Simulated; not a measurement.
```cif
data_rh10n
_symmetry_space_group_name_H-M 'P 1'
_symmetry_Int_Tables_number 1
_cell_length_a 7.6000
_cell_length_b 2.6870
_cell_length_c 24.5462
_cell_angle_alpha 90.000
_cell_angle_beta 90.000
_cell_angle_gamma 90.000
_cell_volume 501.26
loop_
_atom_site_label
_atom_site_type_symbol
_atom_site_fract_x
_atom_site_fract_y
_atom_site_fract_z
_atom_site_occupancy
Rh1 Rh 0.00000 0.00000 0.34629 1
Rh2 Rh 0.50000 0.00000 0.34629 1
Rh3 Rh 0.25000 0.50000 0.40102 1
Rh4 Rh 0.75000 0.50000 0.40102 1
Rh5 Rh 0.00000 0.00000 0.45216 1
Rh6 Rh 0.50000 0.00000 0.45384 1
Rh7 Rh 0.24318 0.50000 0.51239 1
Rh8 Rh 0.75682 0.50000 0.51239 1
Rh9 Rh 0.00000 0.00000 0.56906 1
Rh10 Rh 0.50000 0.00000 0.55822 1
N11 N 0.00000 0.00000 0.63521 1
_calc_subject 'Simulated STM of Rh(110)-(1x2)-N, top site'
_calc_method 'plane-wave DFT, r2SCAN, built-in PAW; Tersoff-Hamann images (and 1 further level or step)'
_calc_program 'unnamed code'
_calc_settings_of_one_run 'cutoff 500 eV, 8×22×1 k-mesh, Fermi-Dirac occupations, smearing width 0.05 eV, surface Rh(110)-(1x2)-N, top site, biases (-0.2, -0.7, -1.5, 0.2, 0.7, 1.5) V, heights (3, 5) Å, PAW set soft 2'
_calc_cost '4 runs, 14 min in all on 4 threads of Intel Xeon Platinum 8223CL at 3.00GHz (Skylake/Cascade Lake), shared host (the runs of this entry)'
_calc_notes 'This run has no spin polarisation although its electron count is odd. The program’s warnings: xc potential rough in thin density. The in-plane cell was held at the value typed in, not relaxed. Spin-orbit coupling is left out, which matters for the bands of elements this heavy.'
_calc_work_function '5.67 eV'
_calc_filled_states_sample_bias_minus_0p2_v_setpoint_the_mean_density_at_3_a 'corrugation 0.76 Å, highest over N'
_calc_filled_states_sample_bias_minus_0p2_v_setpoint_the_mean_density_at_5_a 'corrugation 0.53 Å, highest 1.3 Å off the nearest upper atom (N)'
_calc_filled_states_sample_bias_minus_0p7_v_setpoint_the_mean_density_at_3_a 'corrugation 0.64 Å, highest over N'
_calc_filled_states_sample_bias_minus_0p7_v_setpoint_the_mean_density_at_5_a 'corrugation 0.42 Å, highest over N'
_calc_filled_states_sample_bias_minus_1p5_v_setpoint_the_mean_density_at_3_a 'corrugation 0.76 Å, highest over N'
_calc_filled_states_sample_bias_minus_1p5_v_setpoint_the_mean_density_at_5_a 'corrugation 0.53 Å, highest over N'
_calc_empty_states_sample_bias_plus_0p2_v_setpoint_the_mean_density_at_3_a 'corrugation 0.90 Å, highest 1.3 Å off the nearest upper atom (N)'
_calc_empty_states_sample_bias_plus_0p2_v_setpoint_the_mean_density_at_5_a 'corrugation 0.59 Å, highest 1.3 Å off the nearest upper atom (N)'
_calc_empty_states_sample_bias_plus_0p7_v_setpoint_the_mean_density_at_3_a 'corrugation 0.67 Å, highest 1.3 Å off the nearest upper atom (N)'
_calc_empty_states_sample_bias_plus_0p7_v_setpoint_the_mean_density_at_5_a 'corrugation 0.42 Å, highest 1.3 Å off the nearest upper atom (N)'
_calc_empty_states_sample_bias_plus_1p5_v_setpoint_the_mean_density_at_3_a 'corrugation 0.75 Å, highest 1.3 Å off the nearest upper atom (N)'
_calc_empty_states_sample_bias_plus_1p5_v_setpoint_the_mean_density_at_5_a 'corrugation 0.46 Å, highest 1.3 Å off the nearest upper atom (N)'
```

[Logs are printed without paths, hosts, clocks, repeated set-up lines and the standing remarks that a program may print on its own settings, such as how far it seeks lower states.]

[Hosts, paths, dates, database ids (printed as entryN), source tags and the programs' standing remarks are cut or masked in the printed files.]
